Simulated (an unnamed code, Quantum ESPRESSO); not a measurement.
# honeycomb CdO, 1 layer in a field-effect set-up, part 3 of 7

Wanted: induced charge and band edges of honeycomb CdO, 1 layer beside a charged plate.

Quantum ESPRESSO 7.5; plane-wave DFT, PBE, GBRV ultrasoft pseudopotentials; geometry by the unnamed code with PAW datasets.

So far. Step 3 (SCF with pw.x: neutral sheet, no gate): The run needed 14 iterations to bring the estimated error under 1e-07 Ry.

### Step 6. Bands along a path: neutral sheet, no gate

A bands run reads the converged density and follows the path given under K_POINTS.

g0.bands.in reads:

```
&control
  prefix = 'g0.bands'
  outdir = './out'
  pseudo_dir = './pseudo'
  calculation = 'bands'
  tefield = .true.
  dipfield = .true.
/
&system
  ibrav = 0
  nat = 2
  ntyp = 2
  ecutwfc = 40
  ecutrho = 200
  occupations = 'smearing'
  smearing = 'fd'
  degauss = 0.004
  edir = 3
  emaxpos = 0.251636
  eopreg = 0.01
  eamp = 0.0
  nbnd = 15
/
&electrons
  conv_thr = 1e-07
  mixing_beta = 0.4
  electron_maxstep = 120
  mixing_mode = 'local-TF'
/
ATOMIC_SPECIES
  O   15.9990  o_pbe_v1.2.uspp.F.UPF
  Cd  112.4140  cd_pbe_v1.uspp.F.UPF
CELL_PARAMETERS angstrom
  3.66607671980194 0.00000000000000 0.00000000000000
  -1.83303835990097 3.17491557157121 -0.00000000000000
  0.00000000000000 -0.00000000000000 22.00000000000000
ATOMIC_POSITIONS crystal
  O   0.666666666667 0.333333333333 0.499999880771
  Cd  0.333333333333 0.666666666667 0.500000119229
K_POINTS crystal_b
4
  0.0000000000 0.0000000000 0.0000000000 14
  0.5000000000 0.0000000000 0.0000000000 14
  0.3333333333 0.3333333333 0.0000000000 14
  0.0000000000 0.0000000000 0.0000000000 1
```

Launch:

```bash
$ cp -r out/g0.save out/g0.bands.save
$ cp out/g0.xml out/g0.bands.xml
$ OMP_NUM_THREADS=1 mpirun -n 4 pw.x -nk 4 -in g0.bands.in > g0.bands.out
```

The log of the run:

```text
[banner, memory and clock lines left out]
Program PWSCF v.7.5 starts

          URL

     Presently no symmetry can be used with electric field

     Atomic positions and unit cell read from directory:
     ./out/g0.bands.save/

     G-vector sticks info

     bravais-lattice index     =            0
     lattice parameter (alat)  =       6.9279  a.u.
     unit-cell volume          =    1728.0369 (a.u.)^3
     number of atoms/cell      =            2
     number of atomic types    =            2
     number of electrons       =        18.00
     number of Kohn-Sham states=           15
     kinetic-energy cutoff     =      40.0000  Ry
     charge density cutoff     =     200.0000  Ry
     Exchange-correlation= SLA  PW   PBE  PBE
                           (   1   4   3   4   0   0   0)

     celldm(1)=   6.927881  celldm(2)=   0.000000  celldm(3)=   0.000000
     celldm(4)=   0.000000  celldm(5)=   0.000000  celldm(6)=   0.000000

     crystal axes: (cart. coord. in units of alat)
               a(1) = (   1.000000   0.000000   0.000000 )
               a(2) = (  -0.500000   0.866025  -0.000000 )
               a(3) = (   0.000000  -0.000000   6.000966 )

     reciprocal axes: (cart. coord. in units 2 pi/alat)
               b(1) = (  1.000000  0.577350  0.000000 )
               b(2) = ( -0.000000  1.154701  0.000000 )
               b(3) = ( -0.000000  0.000000  0.166640 )

     PseudoPot. # 1 for O  read from file:
     ./pseudo/o_pbe_v1.2.uspp.F.UPF
     Pseudo is Ultrasoft + core correction, Zval =  6.0
     Generated by new atomic code, or converted to UPF format
     Using radial grid of  737 points,  5 beta functions with:
                l(1) =   0
                l(2) =   0
                l(3) =   1
                l(4) =   1
                l(5) =   2
     Q(r) pseudized with  8 coefficients,  rinner =    0.900   0.900   0.900
                                                       0.900   0.900

     PseudoPot. # 2 for Cd read from file:
     ./pseudo/cd_pbe_v1.uspp.F.UPF
     Pseudo is Ultrasoft + core correction, Zval = 12.0
     Generated by new atomic code, or converted to UPF format
     Using radial grid of  889 points,  6 beta functions with:
                l(1) =   0
                l(2) =   0
                l(3) =   1
                l(4) =   1
                l(5) =   2
                l(6) =   2
     Q(r) pseudized with  6 coefficients,  rinner =    1.000   1.000   1.000
                                                       1.000   1.000

     atomic species   valence    mass     pseudopotential
     O                 6.00    15.99900     O ( 1.00)
     Cd               12.00   112.41400     Cd( 1.00)

     No symmetry found

   Cartesian axes

     site n.     atom                  positions (alat units)
         1        O      tau(   1) = (   0.5000000   0.2886751   3.0004820  )
         2        Cd     tau(   2) = (  -0.0000000   0.5773503   3.0004835  )

     number of k points=    43  Fermi-Dirac smearing, width (Ry)=  0.0040
                       cart. coord. in units 2pi/alat
        k(    1) = (   0.0000000   0.0000000   0.0000000), wk =   0.0465116
        k(    2) = (   0.0357143   0.0206197   0.0000000), wk =   0.0465116
        k(    3) = (   0.0714286   0.0412393   0.0000000), wk =   0.0465116
        k(    4) = (   0.1071429   0.0618590   0.0000000), wk =   0.0465116
        k(    5) = (   0.1428571   0.0824786   0.0000000), wk =   0.0465116
        k(    6) = (   0.1785714   0.1030983   0.0000000), wk =   0.0465116
        k(    7) = (   0.2142857   0.1237179   0.0000000), wk =   0.0465116
        k(    8) = (   0.2500000   0.1443376   0.0000000), wk =   0.0465116
        k(    9) = (   0.2857143   0.1649572   0.0000000), wk =   0.0465116
        k(   10) = (   0.3214286   0.1855769   0.0000000), wk =   0.0465116
        k(   11) = (   0.3571429   0.2061965   0.0000000), wk =   0.0465116
        k(   12) = (   0.3928571   0.2268162   0.0000000), wk =   0.0465116
        k(   13) = (   0.4285714   0.2474358   0.0000000), wk =   0.0465116
        k(   14) = (   0.4642857   0.2680555   0.0000000), wk =   0.0465116
        k(   15) = (   0.5000000   0.2886751   0.0000000), wk =   0.0465116
        k(   16) = (   0.4880952   0.3092948   0.0000000), wk =   0.0465116
        k(   17) = (   0.4761905   0.3299144   0.0000000), wk =   0.0465116
        k(   18) = (   0.4642857   0.3505341   0.0000000), wk =   0.0465116
        k(   19) = (   0.4523810   0.3711537   0.0000000), wk =   0.0465116
        k(   20) = (   0.4404762   0.3917734   0.0000000), wk =   0.0465116
        k(   21) = (   0.4285714   0.4123930   0.0000000), wk =   0.0465116
        k(   22) = (   0.4166667   0.4330127   0.0000000), wk =   0.0465116
        k(   23) = (   0.4047619   0.4536324   0.0000000), wk =   0.0465116
        k(   24) = (   0.3928571   0.4742520   0.0000000), wk =   0.0465116
        k(   25) = (   0.3809524   0.4948717   0.0000000), wk =   0.0465116
        k(   26) = (   0.3690476   0.5154913   0.0000000), wk =   0.0465116
        k(   27) = (   0.3571429   0.5361110   0.0000000), wk =   0.0465116
        k(   28) = (   0.3452381   0.5567306   0.0000000), wk =   0.0465116
        k(   29) = (   0.3333333   0.5773503   0.0000000), wk =   0.0465116
        k(   30) = (   0.3095238   0.5361110   0.0000000), wk =   0.0465116
        k(   31) = (   0.2857143   0.4948717   0.0000000), wk =   0.0465116
        k(   32) = (   0.2619048   0.4536324   0.0000000), wk =   0.0465116
        k(   33) = (   0.2380952   0.4123930   0.0000000), wk =   0.0465116
        k(   34) = (   0.2142857   0.3711537   0.0000000), wk =   0.0465116
        k(   35) = (   0.1904762   0.3299144   0.0000000), wk =   0.0465116
        k(   36) = (   0.1666667   0.2886751   0.0000000), wk =   0.0465116
        k(   37) = (   0.1428571   0.2474358   0.0000000), wk =   0.0465116
        k(   38) = (   0.1190476   0.2061965   0.0000000), wk =   0.0465116
        k(   39) = (   0.0952381   0.1649572   0.0000000), wk =   0.0465116
        k(   40) = (   0.0714286   0.1237179   0.0000000), wk =   0.0465116
        k(   41) = (   0.0476190   0.0824786   0.0000000), wk =   0.0465116
        k(   42) = (   0.0238095   0.0412393   0.0000000), wk =   0.0465116
        k(   43) = (   0.0000000   0.0000000   0.0000000), wk =   0.0465116

     Dense  grid:    82615 G-vectors     FFT dimensions: (  32,  32, 192)

     Smooth grid:    58895 G-vectors     FFT dimensions: (  27,  27, 180)

     Check: negative core charge=   -0.000001

     The potential is recalculated from file :
     ./out/g0.bands.save/charge-density

     negative rho (up, down):  2.357E-02 0.000E+00

     Adding external electric field

[...]
-3.6622  -2.0875   0.6156   1.1692   1.7280   1.7632   3.1331

          k = 0.1429 0.0825 0.0000 (  7322 PWs)   bands (ev):

   -20.0531 -10.8537 -10.7678 -10.0403  -9.9772  -9.8727  -5.0761  -4.4492
    -3.7858  -1.7824   0.6986   1.3043   1.8475   1.9021   3.2477

          k = 0.1786 0.1031 0.0000 (  7336 PWs)   bands (ev):

   -20.0304 -10.8288 -10.7049 -10.0742  -9.9810  -9.8506  -4.9720  -4.7762
    -3.9338  -1.4613   0.8033   1.4776   2.0021   2.0798   3.3899

          k = 0.2143 0.1237 0.0000 (  7342 PWs)   bands (ev):

   -20.0051 -10.7942 -10.6322 -10.1108  -9.9852  -9.8257  -5.1104  -4.8559
    -4.0990  -1.1263   0.9283   1.6891   2.1923   2.2955   3.5642

          k = 0.2500 0.1443 0.0000 (  7362 PWs)   bands (ev):

   -19.9786 -10.7494 -10.5526 -10.1480  -9.9896  -9.7988  -5.4455  -4.7334
    -4.2737  -0.7791   1.0722   1.9383   2.4187   2.5482   3.7698

          k = 0.2857 0.1650 0.0000 (  7370 PWs)   bands (ev):

   -19.9521 -10.6949 -10.4694 -10.1841  -9.9940  -9.7701  -5.7740  -4.6106
    -4.4496  -0.4213   1.2333   2.2250   2.6813   2.8360   4.0045

          k = 0.3214 0.1856 0.0000 (  7384 PWs)   bands (ev):

   -19.9271 -10.6333 -10.3867 -10.2173  -9.9982  -9.7399  -6.0868  -4.6184
    -4.4936  -0.0555   1.4087   2.5484   2.9794   3.1548   4.2623

          k = 0.3571 0.2062 0.0000 (  7394 PWs)   bands (ev):

   -19.9046 -10.5687 -10.3091 -10.2463 -10.0020  -9.7088  -6.3728  -4.7717
    -4.3884   0.3138   1.5933   2.9069   3.3109   3.4854   4.1361

          k = 0.3929 0.2268 0.0000 (  7404 PWs)   bands (ev):

   -19.8860 -10.5074 -10.2700 -10.2415 -10.0052  -9.6778  -6.6194  -4.9014
    -4.3002   0.6781   1.7776   3.2843   3.6055   3.6695   4.0430

          k = 0.4286 0.2474 0.0000 (  7390 PWs)   bands (ev):

   -19.8719 -10.4566 -10.2875 -10.1888 -10.0075  -9.6499  -6.8117  -5.0002
    -4.2336   1.0196   1.9441   3.2556   3.7727   4.0347   4.4036

          k = 0.4643 0.2681 0.0000 (  7384 PWs)   bands (ev):

   -19.8633 -10.4230 -10.2982 -10.1552 -10.0090  -9.6297  -6.9352  -5.0622
    -4.1923   1.2949   2.0657   2.9898   4.2330   4.3252   4.8443

          k = 0.5000 0.2887 0.0000 (  7394 PWs)   bands (ev):

   -19.8603 -10.4112 -10.3018 -10.1437 -10.0095  -9.6222  -6.9778  -5.0833
    -4.1782   1.4108   2.1112   2.8735   4.4124   4.7121   4.7635

          k = 0.4881 0.3093 0.0000 (  7378 PWs)   bands (ev):

   -19.8600 -10.4133 -10.3014 -10.1407 -10.0104  -9.6187  -6.9769  -5.0971
    -4.1768   1.4228   2.1154   2.8800   4.4176   4.7184   4.7699

          k = 0.4762 0.3299 0.0000 (  7375 PWs)   bands (ev):

   -19.8591 -10.4189 -10.3003 -10.1325 -10.0130  -9.6083  -6.9741  -5.1378
    -4.1725   1.4580   2.1278   2.8997   4.4330   4.7373   4.7890

          k = 0.4643 0.3505 0.0000 (  7369 PWs)   bands (ev):

   -19.8576 -10.4266 -10.2984 -10.1208 -10.0174  -9.5910  -6.9693  -5.2036
    -4.1655   1.5139   2.1482   2.9330   4.4585   4.7688   4.8208

          k = 0.4524 0.3712 0.0000 (  7369 PWs)   bands (ev):

   -19.8556 -10.4348 -10.2960 -10.1077 -10.0233  -9.5669  -6.9621  -5.2914
    -4.1561   1.5871   2.1764   2.9807   4.4938   4.8126   4.8653

          k = 0.4405 0.3918 0.0000 (  7379 PWs)   bands (ev):

   -19.8532 -10.4421 -10.2930 -10.0948 -10.0304  -9.5368  -6.9523  -5.3976
    -4.1447   1.6731   2.2117   3.0435   4.5388   4.8683   4.9225

          k = 0.4286 0.4124 0.0000 (  7397 PWs)   bands (ev):

   -19.8504 -10.4478 -10.2896 -10.0835 -10.0385  -9.5014  -6.9393  -5.5181
    -4.1317   1.7669   2.2534   3.1224   4.5926   4.9353   4.9925

          k = 0.4167 0.4330 0.0000 (  7391 PWs)   bands (ev):

   -19.8474 -10.4511 -10.2859 -10.0741 -10.0471  -9.4622  -6.9228  -5.6482
    -4.1177   1.8639   2.3003   3.2177   4.6546   5.0122   5.0750

          k = 0.4048 0.4536 0.0000 (  7395 PWs)   bands (ev):

   -19.8443 -10.4521 -10.2822 -10.0671 -10.0559  -9.4209  -6.9022  -5.7833
    -4.1032   1.9596   2.3512   3.3292   4.7235   5.0956   5.1699

          k = 0.3929 0.4743 0.0000 (  7385 PWs)   bands (ev):

   -19.8413 -10.4510 -10.2786 -10.0643 -10.0621  -9.3796  -6.8773  -5.9184
    -4.0891   2.0504   2.4039   3.4556   4.7973   5.1738   5.2768

          k = 0.3810 0.4949 0.0000 (  7401 PWs)   bands (ev):

   -19.8385 -10.4481 -10.2755 -10.0721 -10.0590  -9.3408  -6.8483  -6.0483
    -4.0759   2.1333   2.4560   3.5939   4.8729   5.2024   5.3948

          k = 0.3690 0.5155 0.0000 (  7395 PWs)   bands (ev):

   -19.8361 -10.4442 -10.2729 -10.0785 -10.0572  -9.3067  -6.8164  -6.1666
    -4.0644   2.2056   2.5043   3.7388   4.9452   5.1138   5.5232

          k = 0.3571 0.5361 0.0000 (  7389 PWs)   bands (ev):

   -19.8341 -10.4401 -10.2711 -10.0834 -10.0563  -9.2798  -6.7848  -6.2652
    -4.0553   2.2640   2.5446   3.8795   4.9563   5.0064   5.6629

          k = 0.3452 0.5567 0.0000 (  7397 PWs)   bands (ev):

   -19.8329 -10.4370 -10.2701 -10.0863 -10.0559  -9.2624  -6.7601  -6.3329
    -4.0494   2.3041   2.5723   3.9935   4.8128   5.0471   5.7917

          k = 0.3333 0.5774 0.0000 (  7449 PWs)   bands (ev):

   -19.8324 -10.4357 -10.2699 -10.0874 -10.0559  -9.2563  -6.7509  -6.3572
    -4.0472   2.3193   2.5826   4.0395   4.7531   5.0607   5.7949

          k = 0.3095 0.5361 0.0000 (  7397 PWs)   bands (ev):

   -19.8345 -10.4424 -10.2703 -10.0837 -10.0566  -9.2819  -6.7687  -6.2742
    -4.0569   2.2403   2.5355   3.9314   4.9295   5.0141   5.3464

          k = 0.2857 0.4949 0.0000 (  7411 PWs)   bands (ev):

   -19.8412 -10.4646 -10.2698 -10.0742 -10.0620  -9.3547  -6.7573  -6.0850
    -4.0887   1.9805   2.3944   3.8574   4.6827   4.8022   5.1805

          k = 0.2619 0.4536 0.0000 (  7415 PWs)   bands (ev):

   -19.8531 -10.5023 -10.2651 -10.0811 -10.0613  -9.4571  -6.6726  -5.8408
    -4.1452   1.5800   2.1847   3.8738   4.1504   4.3724   4.7882

          k = 0.2381 0.4124 0.0000 (  7411 PWs)   bands (ev):

   -19.8704 -10.5520 -10.2541 -10.1257 -10.0469  -9.5631  -6.5131  -5.5626
    -4.2271   1.1137   1.9433   3.5346   3.9028   3.9921   4.4221

          k = 0.2143 0.3712 0.0000 (  7431 PWs)   bands (ev):

   -19.8928 -10.6088 -10.2356 -10.2029 -10.0325  -9.6511  -6.2892  -5.2649
    -4.3325   0.6287   1.6981   3.0643   3.4600   3.6618   4.4958

          k = 0.1905 0.3299 0.0000 (  7413 PWs)   bands (ev):

   -19.9194 -10.6675 -10.3066 -10.2096 -10.0189  -9.7151  -6.0137  -4.9603
    -4.4575   0.1480   1.4653   2.6342   3.0596   3.2499   4.3466

          k = 0.1667 0.2887 0.0000 (  7381 PWs)   bands (ev):

   -19.9490 -10.7235 -10.4218 -10.1770 -10.0067  -9.7619  -5.6989  -4.6608
    -4.5960  -0.3173   1.2525   2.2522   2.7064   2.8684   4.0324

          k = 0.1429 0.2474 0.0000 (  7371 PWs)   bands (ev):

   -19.9801 -10.7729 -10.5350 -10.1394  -9.9964  -9.7992  -5.3567  -4.7403
    -4.3781  -0.7613   1.0631   1.9200   2.4019   2.5319   3.7564

          k = 0.1190 0.2062 0.0000 (  7357 PWs)   bands (ev):

   -20.0109 -10.8133 -10.6377 -10.0992  -9.9878  -9.8312  -4.9979  -4.8823
    -4.1223  -1.1812   0.8988   1.6382   2.1463   2.2445   3.5226

          k = 0.0952 0.1650 0.0000 (  7343 PWs)   bands (ev):

   -20.0394 -10.8438 -10.7253 -10.0595  -9.9810  -9.8593  -5.0132  -4.6332
    -3.9024  -1.5760   0.7611   1.4071   1.9390   2.0079   3.3321

          k = 0.0714 0.1237 0.0000 (  7327 PWs)   bands (ev):

   -20.0638 -10.8650 -10.7952 -10.0235  -9.9759  -9.8832  -5.1251  -4.2728
    -3.7254  -1.9453   0.6514   1.2271   1.7791   1.8229   3.1847

          k = 0.0476 0.0825 0.0000 (  7291 PWs)   bands (ev):

   -20.0826 -10.8781 -10.8460  -9.9948  -9.9724  -9.9016  -5.2108  -3.9300
    -3.5963  -2.2855   0.5715   1.0983   1.6657   1.6902   3.0609

          k = 0.0238 0.0412 0.0000 (  7283 PWs)   bands (ev):

   -20.0943 -10.8850 -10.8768  -9.9762  -9.9704  -9.9134  -5.2647  -3.6345
    -3.5179  -2.5756   0.5229   1.0210   1.5980   1.6104   2.9820

          k = 0.0000 0.0000 0.0000 (  7301 PWs)   bands (ev):

   -20.0984 -10.8872 -10.8872  -9.9697  -9.9697  -9.9174  -5.2831  -3.4916
    -3.4916  -2.7160   0.5066   0.9952   1.5755   1.5838   2.9556

     XML data file, pseudopotentials, collected wavefunctions

[key lines of the parts left out:]
Dipole field         -0.0000 Ry au,
```

Numbers from this step:

```
valence top, on the run's zero       : -3.492 eV
conduction bottom, on the run's zero : -2.716 eV
gap by band count                    : 0.7756 eV
```

Band numbers count within the set of bands kept for display. Electronic bands along the path, in eV, zero at the highest filled level of the SCF mesh; v1 is the highest filled band, c1 the lowest empty one:

| point | v4 | v3 | v2 | v1 | c1 | c2 | c3 | c4 |
| --- | --- | --- | --- | --- | --- | --- | --- | --- |
| Γ | -6.43 | -1.79 | 0.00 | 0.00 | 0.77 | 4.00 | 4.49 | 5.07 |
| halfway | -6.31 | -1.96 | -1.24 | -0.78 | 2.71 | 4.56 | 5.43 | 5.91 |
| M | -6.13 | -3.49 | -1.59 | -0.69 | 4.90 | 5.60 | 6.36 | 7.90 |
| halfway | -5.97 | -3.43 | -2.16 | -0.63 | 5.35 | 5.79 | 6.71 | 8.14 |
| K | -5.77 | -3.26 | -2.87 | -0.56 | 5.81 | 6.07 | 7.53 | 8.24 |
| halfway | -6.27 | -2.21 | -1.17 | -1.11 | 3.17 | 4.74 | 5.74 | 6.20 |
| Γ | -6.43 | -1.79 | 0.00 | 0.00 | 0.77 | 4.00 | 4.49 | 5.07 |

Along this path the valence top lies at Γ and the conduction bottom at Γ.

[end of part 3 of 7]

[Logs are printed without paths, hosts, clocks, repeated set-up lines and the standing remarks that a program may print on its own settings, such as how far it seeks lower states.]

[Hosts, paths, dates, database ids (printed as entryN), source tags and the programs' standing remarks are cut or masked in the printed files.]

[Maps of the electrostatic potential energy from the unnamed code leave out the sawtooth potential of an applied field or a dipole correction, so their vacuum need not be flat; planar profiles and work functions include it.]
